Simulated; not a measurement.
# Na2MoS4: complex band structure

Wanted: the relaxed cell of Na2MoS4, its band edges and its decay constants. It is built by putting Na for Cu, Mo for W in the Cu2WS4 structure of space group I-42m, with the volume rescaled by atomic radii. The parent structure comes from the Materials Project.

Method: PBEsol DFT, plane waves, PAW files, in the first sound run; inputs show where later runs differ.

The structure was built from a prototype and need not be the compound's stable phase.

## (1) Starting point

It takes space group I-42m (No. 121, tetragonal). The conventional cell has a = 5.668 Å, b = 5.668 Å, c = 10.986 Å, α = 90.00°, β = 90.00°, γ = 90.00°. Nearest to Na lie 4 S at 2.41 Å. Nearest to Mo lie 4 S at 2.33 Å. Nearest to S lie 1 Mo at 2.33 Å and 2 Na at 2.41 Å. It derives from Cu2WS4. Na for Cu, Mo for W in the Cu2WS4 structure of space group I-42m. Farther neighbours and most contacts between anions are not listed.

## (2) Relaxing the new crystal

The substituted atoms don't fit the parent's cell, so cell and atoms relax together. A small smearing keeps the run stable in case the gap closes on the way.

The input, input.yaml:

```yaml
crystal:
  lattice:
    - [-2.83417327, 2.83417327, 5.4931745589]
    - [2.83417327, -2.83417327, 5.4931745589]
    - [2.83417327, 2.83417327, -5.4931745589]
  atoms:
    - { symbol: Na, position: [0.5, 0.0, 0.5] }
    - { symbol: Na, position: [0.0, 0.5, 0.5] }
    - { symbol: Mo, position: [0.0, 0.0, 0.0] }
    - { symbol: S, position: [0.88396454, 0.36036477, 0.0] }
    - { symbol: S, position: [0.36036477, 0.88396454, 0.0] }
    - { symbol: S, position: [0.11603546, 0.11603546, 0.47640023] }
    - { symbol: S, position: [0.63963523, 0.63963523, 0.52359977] }
kpoints:
  mp_grid: { grid: [6, 6, 6] }
scf:
  occupations: { method: gaussian, width: 0.03 }
hamiltonian:
  xc: pbesol
output:
  forces: true
  stress: true
relax:
  f_tol: 0.02
  max_steps: 60
  cell: {}
```

Command:

```bash
$ dft run input.yaml --threads 2 --pin off --max-ram 4096MiB --backend cpu --events-out ev --progress --plain --runs-dir out
```

Numbers of over 12 decimals in the logs are rounded to 6 here.

The log of the run:

```text
Engine: dft, x86_64-unknown-linux-gnu
Pseudopotentials: kind: paw
Pseudopotential: Na, paw, valence charge 9, recommended cutoff 420 eV (normal), Na.paw
Pseudopotential: Mo, paw, valence charge 14, recommended cutoff 420 eV (normal), Mo.paw
Pseudopotential: S, paw, valence charge 6, recommended cutoff 420 eV (normal), S.paw
Functional definition: PBEsol
  exchange = pbesol_x
  correlation = pbesol_c
Crystal: 7 atoms, lattice volume = 176.497 Å³
Basis set: ecut = 420 eV, 3467 PW (Γ), exchange–correlation on 96×96×96 points (8 copies of the dense FFT grid, shifted against one another)
Bands: 35, of which v1, the nominal top of the filled ones, is band 28 counted from 1 (27 counted from 0)
Symmetry: 8 space group operations
Space group: I-42m (ITA 121), of the structure as read, at distance tolerance 5.6e-5 Å
k-points: 30 of 216 (time reversal used)
Non-local potential: Na, projectors of the file, l = 0: 3, l = 1: 2, l = 2: 1
Non-local potential: Mo, projectors of the file, l = 0: 3, l = 1: 2, l = 2: 2, l = 3: 1
Non-local potential: S, projectors of the file, l = 0: 2, l = 1: 2, l = 2: 2
PAW form: soft (Blöchl's): semilocal exchange-correlation on the pseudo side does not see the compensation charge
PAW frozen core: Na, regenerated for the run's functional, and the local potential with it (the file was generated under x = pbe(κ = 0.804, μ = 0.219515), c = pbe(β = 0.066725))
PAW frozen core: Mo, regenerated for the run's functional, and the local potential with it (the file was generated under x = pbe(κ = 0.804, μ = 0.219515), c = pbe(β = 0.066725))
PAW frozen core: S, regenerated for the run's functional, and the local potential with it (the file was generated under x = pbe(κ = 0.804, μ = 0.219515), c = pbe(β = 0.066725))
PAW one-centre angular grid: Na, 110 points (default); XC on 64 Gauss nodes
PAW one-centre angular grid: Mo, 590 points (default); XC on 64 Gauss nodes
PAW one-centre angular grid: S, 110 points (default); XC on 64 Gauss nodes
Initial density: superposition of atomic densities (neutral atoms: chi_scale 0, normalization atom), corrected by the library's trained network
Initial wavefunctions: pseudopotential atomic-orbital guess
Functional: x = pbesol(κ = 0.804, μ = 0.123457), c = pbesol(β = 0.046)
SCF iter   1: F=—  HF=-11390.374757 eV  |F-HF|=—  |Δ(HF+E_count)|=         —  Δρ=5.96e-3  dr2=8.69e-2  ethr=1.77e-3  ⟨swp⟩=6.8  Hψ=4436  notcnv=0
preconditioner: auto → Resta (q_TF=auto, 2.253 Å⁻¹)  ε∞=5.5  [insulator: Δε(μ)=0.964 eV  Ē_g=7.450 eV  σ=0.030 eV  W_gap=1.00  n_scr=34 (ndim 8)  ℏωp=15.8 eV  f_vac=0.090  D(μ)=0.00/eV (n_scr^D=0)  ε∞_Penn≈5.5]
SCF iter   2: F=—  HF=-11390.363971 eV  |F-HF|=—  |Δ(HF+E_count)|=   1.08e-2  Δρ=4.01e-3  dr2=3.89e-2  ethr=1.55e-4  ⟨swp⟩=2.2  Hψ=1529  notcnv=0  defer=60
SCF iter   3: F=—  HF=-11390.361414 eV  |F-HF|=—  |Δ(HF+E_count)|=   2.56e-3  Δρ=2.54e-3  dr2=2.85e-2  ethr=6.94e-5  ⟨swp⟩=2.0  Hψ=1500  notcnv=0  defer=60
SCF iter   4: F=—  HF=-11390.358247 eV  |F-HF|=—  |Δ(HF+E_count)|=   3.17e-3  Δρ=5.06e-4  dr2=4.01e-4  ethr=5.10e-5  ⟨swp⟩=1.0  Hψ=990  notcnv=0  defer=60
SCF iter   5: F=—  HF=-11390.358345 eV  |F-HF|=—  |Δ(HF+E_count)|=   9.81e-5  Δρ=1.17e-4  dr2=4.05e-5  ethr=7.17e-7  ⟨swp⟩=2.0  Hψ=1446  notcnv=0  defer=60
SCF iter   6: F=—  HF=-11390.358340 eV  |F-HF|=—  |Δ(HF+E_count)|=   5.01e-6  Δρ=4.41e-5  dr2=3.70e-6  ethr=7.24e-8  ⟨swp⟩=2.4  Hψ=1314  notcnv=0  defer=60
SCF iter   7: F=—  HF=-11390.358346 eV  |F-HF|=—  |Δ(HF+E_count)|=   5.57e-6  Δρ=9.09e-6  dr2=1.87e-7  ethr=6.61e-9  ⟨swp⟩=2.0  Hψ=1398  notcnv=0  defer=60
SCF iter   8: F=-11390.358346 eV  HF=-11390.358346 eV  |F-HF|=2.14e-8  |Δ(HF+E_count)|=   3.30e-7  Δρ=2.51e-6  dr2=1.12e-8  ethr=1.79e-10  ⟨swp⟩=4.0  Hψ=3330  notcnv=0
SCF 1 converged in 8 iterations: F = -11390.358346 eV  dr2 = 1.12e-8
  greatest PAW one-centre occupation: 1.000 electrons in one spin orbital (limit 2), on the Na atom at site 0 (counted from 0), in its partial waves of l = 1
relax step   1: F+E_penalty+E_count = -11390.35834586 eV  Δ(F+E_penalty+E_count) = +0.000e0 eV  max|allowed force component| = 1.721e0 eV/Å  Δτ_max = 0.0000 Å  P = +2.776 GPa  Ω = 176.497 Å³  (8 SCF iters, dr2 threshold 1.00e-7 eV, accepted)
Crystal: 7 atoms, lattice volume = 187.474 Å³
Basis set: ecut = 420 eV, 3651 PW (Γ), exchange–correlation on 96×96×96 points (8 copies of the dense FFT grid, shifted against one another)
Initial density: handed on by an earlier stage of this run
Initial wavefunctions: those handed on with the density
iter 1 solved again at ethr=1.41e-3 eV; its pass at ethr=3.10e-3 eV (dr2=7.88e-1 eV) is discarded
SCF iter   1: F=—  HF=-11392.275720 eV  |F-HF|=—  |Δ(HF+E_count)|=         —  Δρ=1.26e-2  dr2=8.04e-1  ethr=1.41e-3  ⟨swp⟩=1.0  Hψ=5131  notcnv=0
preconditioner: auto → Resta (q_TF=auto, 2.231 Å⁻¹)  ε∞=4.8  [insulator: Δε(μ)=1.189 eV  Ē_g=7.819 eV  σ=0.030 eV  W_gap=1.00  n_scr=34 (ndim 8)  ℏωp=15.3 eV  f_vac=0.155  D(μ)=0.00/eV (n_scr^D=0)  ε∞_Penn≈4.8]
SCF iter   2: F=—  HF=-11392.223102 eV  |F-HF|=—  |Δ(HF+E_count)|=   5.26e-2  Δρ=1.08e-2  dr2=4.61e-1  ethr=1.41e-3  ⟨swp⟩=2.8  Hψ=1636  notcnv=0
SCF iter   3: F=—  HF=-11392.164628 eV  |F-HF|=—  |Δ(HF+E_count)|=   5.85e-2  Δρ=3.20e-3  dr2=2.58e-2  ethr=8.23e-4  ⟨swp⟩=2.0  Hψ=1440  notcnv=0  defer=17
SCF iter   4: F=—  HF=-11392.157323 eV  |F-HF|=—  |Δ(HF+E_count)|=   7.30e-3  Δρ=5.59e-4  dr2=1.27e-3  ethr=4.62e-5  ⟨swp⟩=2.0  Hψ=1502  notcnv=0  defer=59
SCF iter   5: F=—  HF=-11392.157368 eV  |F-HF|=—  |Δ(HF+E_count)|=   4.47e-5  Δρ=2.30e-4  dr2=1.97e-4  ethr=2.26e-6  ⟨swp⟩=3.0  Hψ=1889  notcnv=0  defer=59
SCF iter   6: F=—  HF=-11392.157421 eV  |F-HF|=—  |Δ(HF+E_count)|=   5.31e-5  Δρ=6.87e-5  dr2=1.90e-5  ethr=3.51e-7  ⟨swp⟩=2.0  Hψ=1333  notcnv=0  defer=59
SCF iter   7: F=—  HF=-11392.157435 eV  |F-HF|=—  |Δ(HF+E_count)|=   1.46e-5  Δρ=2.09e-5  dr2=1.07e-6  ethr=3.39e-8  ⟨swp⟩=3.0  Hψ=1832  notcnv=0  defer=59
SCF iter   8: F=-11392.157438 eV  HF=-11392.157437 eV  |F-HF|=2.65e-7  |Δ(HF+E_count)|=   2.04e-6  Δρ=6.36e-6  dr2=1.11e-7  ethr=1.25e-9  ⟨swp⟩=4.0  Hψ=3262  notcnv=0
SCF 2 converged in 8 iterations: F = -11392.157438 eV  dr2 = 1.11e-7
  greatest PAW one-centre occupation: 0.999 electrons in one spin orbital (limit 2), on the Na atom at site 1 (counted from 0), in its partial waves of l = 0
relax step   2: F+E_penalty+E_count = -11392.15743760 eV  Δ(F+E_penalty+E_count) = -1.799e0 eV  max|allowed force component| = 5.392e-1 eV/Å  Δτ_max = 0.1967 Å  P = +5.088 GPa  Ω = 187.474 Å³  energy of the carried Pulay correction = -3.579e-4 eV  (8 SCF iters, dr2 threshold 7.00e-7 eV, accepted)
[...]
relax step   6: F+E_penalty+E_count = -11393.66505154 eV  Δ(F+E_penalty+E_count) = -4.264e-2 eV  max|allowed force component| = 1.555e-1 eV/Å  Δτ_max = 0.0814 Å  P = -1.106 GPa  Ω = 226.763 Å³  energy of the carried Pulay correction = -1.480e-3 eV  (6 SCF iters, dr2 threshold 7.00e-7 eV, accepted)
relax step   7: F+E_penalty+E_count = -11393.72879191 eV  Δ(F+E_penalty+E_count) = -6.374e-2 eV  max|allowed force component| = 4.072e-2 eV/Å  Δτ_max = 0.0782 Å  P = -0.442 GPa  Ω = 214.751 Å³  energy of the carried Pulay correction = -1.161e-3 eV  (8 SCF iters, dr2 threshold 7.00e-7 eV, accepted)
relax step   8: F+E_penalty+E_count = -11393.79128356 eV  Δ(F+E_penalty+E_count) = -6.249e-2 eV  max|allowed force component| = 1.490e-1 eV/Å  Δτ_max = 0.0768 Å  P = +0.053 GPa  Ω = 201.020 Å³  energy of the carried Pulay correction = -7.710e-4 eV  (7 SCF iters, dr2 threshold 7.00e-7 eV, accepted)
relax step   9: F+E_penalty+E_count = -11393.84781037 eV  Δ(F+E_penalty+E_count) = -5.653e-2 eV  max|allowed force component| = 2.073e-1 eV/Å  Δτ_max = 0.0975 Å  P = +0.491 GPa  Ω = 188.216 Å³  energy of the carried Pulay correction = -3.814e-4 eV  (7 SCF iters, dr2 threshold 7.00e-7 eV, accepted)
relax step  10: F+E_penalty+E_count = -11393.88868191 eV  Δ(F+E_penalty+E_count) = -4.087e-2 eV  max|allowed force component| = 2.292e-1 eV/Å  Δτ_max = 0.1116 Å  P = +0.819 GPa  Ω = 177.207 Å³  energy of the carried Pulay correction = -2.385e-5 eV  (7 SCF iters, dr2 threshold 7.00e-7 eV, accepted)
relax step  11: F+E_penalty+E_count = -11393.90643894 eV  Δ(F+E_penalty+E_count) = -1.776e-2 eV  max|allowed force component| = 1.568e-2 eV/Å  Δτ_max = 0.0844 Å  P = +0.020 GPa  Ω = 174.721 Å³  energy of the carried Pulay correction = +6.000e-5 eV  (6 SCF iters, dr2 threshold 7.00e-7 eV, accepted)
relax step  12: F+E_penalty+E_count = -11393.90831314 eV  Δ(F+E_penalty+E_count) = -1.874e-3 eV  max|allowed force component| = 5.418e-3 eV/Å  Δτ_max = 0.0115 Å  P = +0.003 GPa  Ω = 173.660 Å³  energy of the carried Pulay correction = +9.613e-5 eV  (6 SCF iters, dr2 threshold 1.29e-7 eV, accepted)
relax step  13: F+E_penalty+E_count = -11393.90890896 eV  Δ(F+E_penalty+E_count) = -5.958e-4 eV  max|allowed force component| = 1.700e-3 eV/Å  Δτ_max = 0.0099 Å  P = -0.005 GPa  Ω = 172.817 Å³  energy of the carried Pulay correction = +1.250e-4 eV  (6 SCF iters, dr2 threshold 3.10e-8 eV, accepted)
relax step  14: F+E_penalty+E_count = -11393.98510161 eV  Δ(F+E_penalty+E_count) = -7.619e-2 eV  max|allowed force component| = 8.318e-4 eV/Å  Δτ_max = 0.0000 Å  P = +0.661 GPa  Ω = 172.817 Å³  stress off target by 9.87e-1 GPa  SCF on the basis re-selected at this cell (its energy is not comparable with the rows above)  (9 SCF iters)
relax step  15: F+E_penalty+E_count = -11394.00417864 eV  Δ(F+E_penalty+E_count) = -1.908e-2 eV  max|allowed force component| = 3.144e-3 eV/Å  Δτ_max = 0.0247 Å  P = +0.166 GPa  Ω = 175.179 Å³  energy of the carried Pulay correction = -7.786e-5 eV  (7 SCF iters, dr2 threshold 7.00e-7 eV, accepted)
relax step  16: F+E_penalty+E_count = -11394.00540068 eV  Δ(F+E_penalty+E_count) = -1.222e-3 eV  max|allowed force component| = 1.604e-3 eV/Å  Δτ_max = 0.0071 Å  P = +0.017 GPa  Ω = 175.874 Å³  energy of the carried Pulay correction = -1.006e-4 eV  (6 SCF iters, dr2 threshold 1.55e-7 eV, accepted)
iter 1 solved again at ethr=6.99e-7 eV; its pass at ethr=3.10e-3 eV (dr2=3.91e-4 eV) is discarded
SCF iter   1: F=—  HF=-11394.002670 eV  |F-HF|=—  |Δ(HF+E_count)|=         —  Δρ=2.41e-4  dr2=2.73e-6  ethr=6.99e-7  ⟨swp⟩=3.0  Hψ=7119  notcnv=0
preconditioner: auto → Resta (q_TF=auto, 2.255 Å⁻¹)  ε∞=5.1  [insulator: Δε(μ)=0.811 eV  Ē_g=7.863 eV  σ=0.030 eV  W_gap=1.00  n_scr=42 (ndim 8)  ℏωp=15.8 eV  f_vac=0.078  D(μ)=0.00/eV (n_scr^D=0)  ε∞_Penn≈5.1]
SCF iter   2: F=—  HF=-11394.004779 eV  |F-HF|=—  |Δ(HF+E_count)|=   2.11e-3  Δρ=1.21e-4  dr2=6.27e-7  ethr=4.88e-9  ⟨swp⟩=2.3  Hψ=1694  notcnv=0
SCF iter   3: F=—  HF=-11394.005479 eV  |F-HF|=—  |Δ(HF+E_count)|=   7.00e-4  Δρ=2.50e-5  dr2=2.40e-7  ethr=1.12e-9  ⟨swp⟩=2.8  Hψ=1944  notcnv=0
SCF iter   4: F=—  HF=-11394.005506 eV  |F-HF|=—  |Δ(HF+E_count)|=   2.70e-5  Δρ=9.95e-6  dr2=3.48e-7  ethr=4.28e-10  ⟨swp⟩=2.2  Hψ=1584  notcnv=0
SCF iter   5: F=—  HF=-11394.005507 eV  |F-HF|=—  |Δ(HF+E_count)|=   1.48e-6  Δρ=1.64e-6  dr2=1.75e-8  ethr=4.28e-10  ⟨swp⟩=2.0  Hψ=1255  notcnv=0
SCF iter   6: F=—  HF=-11394.005507 eV  |F-HF|=—  |Δ(HF+E_count)|=   4.63e-8  Δρ=4.08e-7  dr2=6.22e-10  ethr=3.13e-11  ⟨swp⟩=2.0  Hψ=1522  notcnv=0
SCF iter   7: F=-11394.005507 eV  HF=-11394.005507 eV  |F-HF|=1.82e-11  |Δ(HF+E_count)|=   1.98e-9  Δρ=1.22e-7  dr2=4.65e-11  ethr=1.00e-12  ⟨swp⟩=3.0  Hψ=4308  notcnv=0
SCF 17 converged in 7 iterations: F = -11394.005507 eV  dr2 = 4.65e-11
relax step  17: F+E_penalty+E_count = -11394.00550732 eV  Δ(F+E_penalty+E_count) = -1.066e-4 eV  max|allowed force component| = 1.531e-3 eV/Å  Δτ_max = 0.0000 Å  P = +0.017 GPa  Ω = 175.874 Å³  stress off target by 1.88e-2 GPa  SCF on the basis re-selected at this cell (its energy is not comparable with the rows above)  (7 SCF iters)
basis re-selected at this cell: Δ(F+E_penalty+E_count) = -1.066e-4 eV, ΔP = +0.000 GPa vs the last step (what re-selecting the basis moved, of the pressure what is left beyond the Pulay correction that the steps carried, after the strain that the cell walked since its last selection, with what the two solves' SCF thresholds leave and, on support functions, any second-order correction that the steps lacked; it is no m [...]
SCF converged after 7 iterations
Free energy (F): -11394.005507 eV
Harris-Foulkes:  -11394.005507 eV  (|F-HF|=1.82e-11)
Internal energy: -11394.005507 eV  (E = F + TS)
E sigma→0 (E₀):  -11394.005507 eV
Fermi energy:    3.886924 eV
--- Per-component energies (eV) ---
  E_band       = -755.091112
  E_kinetic    = 1105.994521
  E_local      = -5325.070648  (includes V_loc(G=0)·N_el)
  E_nonlocal   = 491.250108
  E_hartree    = 1944.418698
  E_xc         = -640.866961
  E_vxc        = -673.265899  (∫ρ·V_xc dr)
  E_paw        = -5987.227438  (= ΣΔE_a)
  E_vpaw       = -242.836749  (= ΣTr[D̂ρ^β])
  E_aug_tail   = 0.000015  (compensation charges beyond the density's cutoff)
  E_ewald      = -2983.070286
  E_core_change = 0.566484  (= ΣΔE_core)
  E_smearing   = -0.000000  (= −TS)
  E_closure    = 0.000000  (closes the sum)
  Σ components = -11394.005507   (vs F -11394.005507, Δ=0.00e0)
--- Forces (eV/Å), atoms counted from 1 ---
  atom   1  Na     0.00000000     0.00000000    -0.00000000
  atom   2  Na     0.00000000     0.00000000    -0.00000000
  atom   3  Mo    -0.00000000     0.00000000     0.00000000
  atom   4  S      0.00072017    -0.00072017     0.00153097
  atom   5  S     -0.00072017     0.00072017     0.00153097
  atom   6  S      0.00072017     0.00072017    -0.00153097
  atom   7  S     -0.00072017    -0.00072017    -0.00153097
  max |Σ_I F_I| component: 1.17e-17 eV/Å
--- Stress (GPa, compression-positive) ---
        0.018790       0.000000       0.000000
        0.000000       0.018790      -0.000000
       -0.000000       0.000000       0.014013
  P = ⅓ Tr σ = 0.0172 GPa (0.172 kbar)
--- Relaxed structure (15 steps of the walk, 15 accepted, 2 SCFs on fresh bases) ---
  F+E_penalty+E_count = -11394.00550732 eV   max|allowed force component| = 1.531e-3 eV/Å   (the final SCF, on the basis selected at the relaxed cell)
  cell:  # Å, volume = 175.8740 Å³
    - [-3.463391, 3.463391, 3.665544]
    - [3.463391, -3.463391, 3.665544]
    - [3.463391, 3.463391, -3.665544]
  atoms:
    - { symbol: Na, position: [0.500000, -1.8599359401423386e-18, 0.500000] }
    - { symbol: Na, position: [-4.445150550966032e-19, 0.500000, 0.500000] }
    - { symbol: Mo, position: [-4.445150550966037e-19, -1.8599359401423425e-18, -1.8307567432058775e-18] }
    - { symbol: S, position: [0.993507, 0.356629, 0.0] }
    - { symbol: S, position: [0.356629, 0.993507, 0.0] }
    - { symbol: S, position: [0.00649314, 0.00649314, 0.363122] }
    - { symbol: S, position: [0.643371, 0.643371, 0.636878] }
```

The job ended after 55 s (2 threads of Intel Xeon 6975P-C (Granite Rapids), shared host; peak memory 0.57 GiB; 1.8 min of CPU time).

Relaxation path:

```tsv
step	energy less that of the first step (eV)	largest force component (eV/Å)	pressure (GPa)	volume (Å³)
1	0.0000	1.7208	2.78	176.50
2	-1.7991	0.5392	5.09	187.47
3	-2.6746	0.1766	3.31	204.52
4	-3.1017	0.0925	1.19	220.88
5	-3.2641	0.2678	0.66	231.52
6	-3.3067	0.1555	-1.11	226.76
7	-3.3704	0.0407	-0.44	214.75
8	-3.4329	0.1490	0.05	201.02
9	-3.4895	0.2073	0.49	188.22
10	-3.5303	0.2292	0.82	177.21
11	-3.5481	0.0157	0.02	174.72
12	-3.5500	0.0054	0.00	173.66
13	-3.5506	0.0017	0.00	172.82
14*	-3.6268	0.0008	0.66	172.82
15	-3.6458	0.0031	0.17	175.18
16	-3.6471	0.0016	0.02	175.87
17*	-3.6472	0.0015	0.02	175.87
```

Relaxation steps marked * repeat the geometry before them on a plane-wave basis chosen anew for their cell, so energy and pressure can jump there.

The run keeps the 8 symmetry operations that it works with, so distortions that break them were not tested.

```tsv
cell as run	before	after	change
a (Å)	6.800	6.118	-10.0 %
b (Å)	6.800	6.118	-10.0 %
c (Å)	6.800	6.118	-10.0 %
α (°)	130.74	111.04	-15.1 %
β (°)	130.74	111.04	-15.1 %
γ (°)	72.23	106.38	+47.3 %
volume (Å³/atom)	25.21	25.12	-0.4 %
```

The atoms that moved most (Å, as changes of fractional coordinates times the final cell):

```tsv
atom	dx	dy	dz	length
S6	-0.392	-0.392	-0.388	0.677
S7	0.392	0.392	-0.388	0.677
S4	-0.392	0.392	0.388	0.677
S5	0.392	-0.392	0.388	0.677
```

Numbers from this step:

* free energy: -11394.0055 eV
* Fermi energy: 3.887 eV
* pressure: 0.01720 GPa

The largest force component on a free atom ends at 0.0015 eV/Å.

## (3) Band edges

The energy window and the wavevectors of the next steps follow from the band edges, so these are searched first, off the mesh as well.

The input, input.yaml:

```yaml
crystal:
  lattice:
    - [-3.4633912431, 3.4633912431, 3.6655443868]
    - [3.4633912431, -3.4633912431, 3.6655443868]
    - [3.4633912431, 3.4633912431, -3.6655443868]
  atoms:
    - { symbol: Na, position: [0.5, 0.0, 0.5] }
    - { symbol: Na, position: [0.0, 0.5, 0.5] }
    - { symbol: Mo, position: [0.0, 0.0, 0.0] }
    - { symbol: S, position: [0.9935068631, 0.3566293422, 0.0] }
    - { symbol: S, position: [0.3566293422, 0.9935068631, 0.0] }
    - { symbol: S, position: [0.0064931369, 0.0064931369, 0.363122479] }
    - { symbol: S, position: [0.6433706578, 0.6433706578, 0.636877521] }
kpoints:
  mp_grid: { grid: [6, 6, 6] }
  band_path: { path: [VBM, CBM], npoints: 30 }
scf:
  occupations: { method: fixed }
hamiltonian:
  xc: pbesol
output:
  eigenvalues: true
  write_potential: true
  write_density: true
  volumetric_format: npy
```

The log of the run:

```text
[...]
Crystal: 7 atoms, lattice volume = 175.874 Å³
Basis set: ecut = 420 eV, 3481 PW (Γ)
Bands: 35, of which v1, the nominal top of the filled ones, is band 28 counted from 1 (27 counted from 0)
Symmetry: 8 space group operations
[...]
k-points: 30 of 216 (time reversal used)
[...]
SCF iter   1: F=—  HF=-11394.016114 eV  |F-HF|=—  |Δ(HF+E_count)|=         —  Δρ=4.43e-3  dr2=6.31e-2  ethr=1.77e-3  ⟨swp⟩=4.0  Hψ=3563  notcnv=0  defer=149
[...]
SCF iter   8: F=-11394.005634 eV  HF=-11394.005634 eV  |F-HF|=4.35e-9  |Δ(HF+E_count)|=   7.90e-8  Δρ=1.92e-6  dr2=1.29e-8  ethr=1.79e-10  ⟨swp⟩=9.3  Hψ=3790  notcnv=0
SCF 1 converged in 8 iterations: F = -11394.005634 eV  dr2 = 1.29e-8
[...]
NSCF: frozen V_eff on 30 k-points
[...]
SCF converged after 8 iterations
Free energy (F): -11394.005634 eV
[...]
Internal energy: -11394.005634 eV  (E = F + TS)
E sigma→0 (E₀):  -11394.005634 eV
Fermi energy:    3.481064 eV
[...]
--- Band table (eV; the first three rows and the last of 30) ---
  k-point 0: bands = [... 24 lower, 1.3904, 1.6407, 2.1168, 2.1168, 5.7789, 5.9496, 6.1326, 6.4340, ... 3 higher]
  k-point 1: bands = [... 24 lower, 1.8035, 1.8931, 2.2148, 2.3907, 5.6379, 5.8143, 6.1617, 6.2911, ... 3 higher]
  k-point 2: bands = [... 24 lower, 2.1416, 2.3214, 2.4293, 2.8969, 5.3348, 5.4924, 6.1433, 6.2650, ... 3 higher]
  k-point 29: bands = [... 24 lower, 2.6192, 3.3489, 3.4811, 3.4811, 4.2920, 4.6367, 6.7401, 6.7401, ... 3 higher]
```

Elapsed: 8.8 s, on 2 threads; peak memory 0.52 GiB.

Reading the cycles: dr2 is the Hartree energy of the density residual (eV), the measure of convergence; HF is the Harris–Foulkes estimate of the energy, which meets the free energy F at convergence.

This step gave:

- free energy: -11394.0056 eV
- Fermi energy: 3.481 eV
- gap on the k-mesh: 0.8109 eV
- gap on path: 0.8109 eV, by band count; negative where bands overlap
- direct gap on path: 0.8109 eV
- edge places on path: 0, 0 1/A along the path

Levels at VBM (eV): -3.87, -3.55, -3.54, -3.54, -3.45, -3.18, -1.15, -1.15, -0.86, -0.13, 0.00, 0.00, 0.81, 1.16, 3.26, 3.26, 3.38, 6.18, 6.99.

The searched edges give 0.811 eV, as on the mesh.

(Part 1 of 2 ends here.)

[Logs are printed without paths, hosts, clocks, repeated set-up lines and the standing remarks that a program may print on its own settings, such as how far it seeks lower states.]

[Hosts, paths, dates, database ids (printed as entryN), source tags and the programs' standing remarks are cut or masked in the printed files.]
